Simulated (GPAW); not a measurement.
```
Mg/Ir(111): work function by functional and basis
1.0
     2.71529    0.00000    0.00000
     1.35765    2.35151    0.00000
     0.00000    0.00000   23.61208
Ir Mg
4 1
Direct
  0.00000 0.00000 0.29646
  0.33333 0.33333 0.39035
  0.66667 0.66667 0.48435
  0.00000 0.00000 0.57880
  0.00000 0.00000 0.69162
# method: GPAW, PAW setups; slab in vacuum (and 2 further levels or steps)
# program: GPAW 26.7.0
# settings of one run: mode pw, cutoff 400 eV, PBE, k mesh (13, 13), fermi-dirac smearing, smearing width 0.1 eV, nbands 200, dipole on, probe 4.8 Å
# cost: 9 runs, 56 min in all on 1 thread of Arm Neoverse V2, shared host (the runs of this entry)
# notes: The in-plane lattice was kept as typed, which isn’t the functional’s own and leaves some strain; spin-orbit coupling and temperature are left out.
# work function, upper and lower face: 3.913 and 5.494 eV
# dipole along the normal: 0.0560 e Å
```

```
S/Ag(111): work function by functional and basis
1.0
     2.89207    0.00000    0.00000
     1.44603    2.50460    0.00000
     0.00000    0.00000   25.10958
Ag S
4 1
Direct
  0.00000 0.00000 0.31860
  0.33333 0.33333 0.41265
  0.66667 0.66667 0.50884
  0.00000 0.00000 0.60489
  0.33333 0.33333 0.69135
# method: GPAW, PAW setups; slab in vacuum (and 2 further levels or steps)
# program: GPAW 26.7.0
# settings of one run: mode pw, cutoff 400 eV, PBE, k mesh (12, 12), fermi-dirac smearing, smearing width 0.1 eV, nbands 160, dipole on, probe 5.8 Å
# cost: 9 runs, 53 min in all on 1 thread of Arm Neoverse V2, shared host (the runs of this entry)
# notes: The in-plane lattice was kept as typed, which isn’t the functional’s own and leaves some strain; spin-orbit coupling and temperature are left out.
# work function, upper and lower face: 5.674 and 4.476 eV
# dipole along the normal: -0.0479 e Å
```

[Logs are printed without paths, hosts, clocks, repeated set-up lines and the standing remarks that a program may print on its own settings, such as how far it seeks lower states.]

[Hosts, paths, dates, database ids (printed as entryN), source tags and the programs' standing remarks are cut or masked in the printed files.]
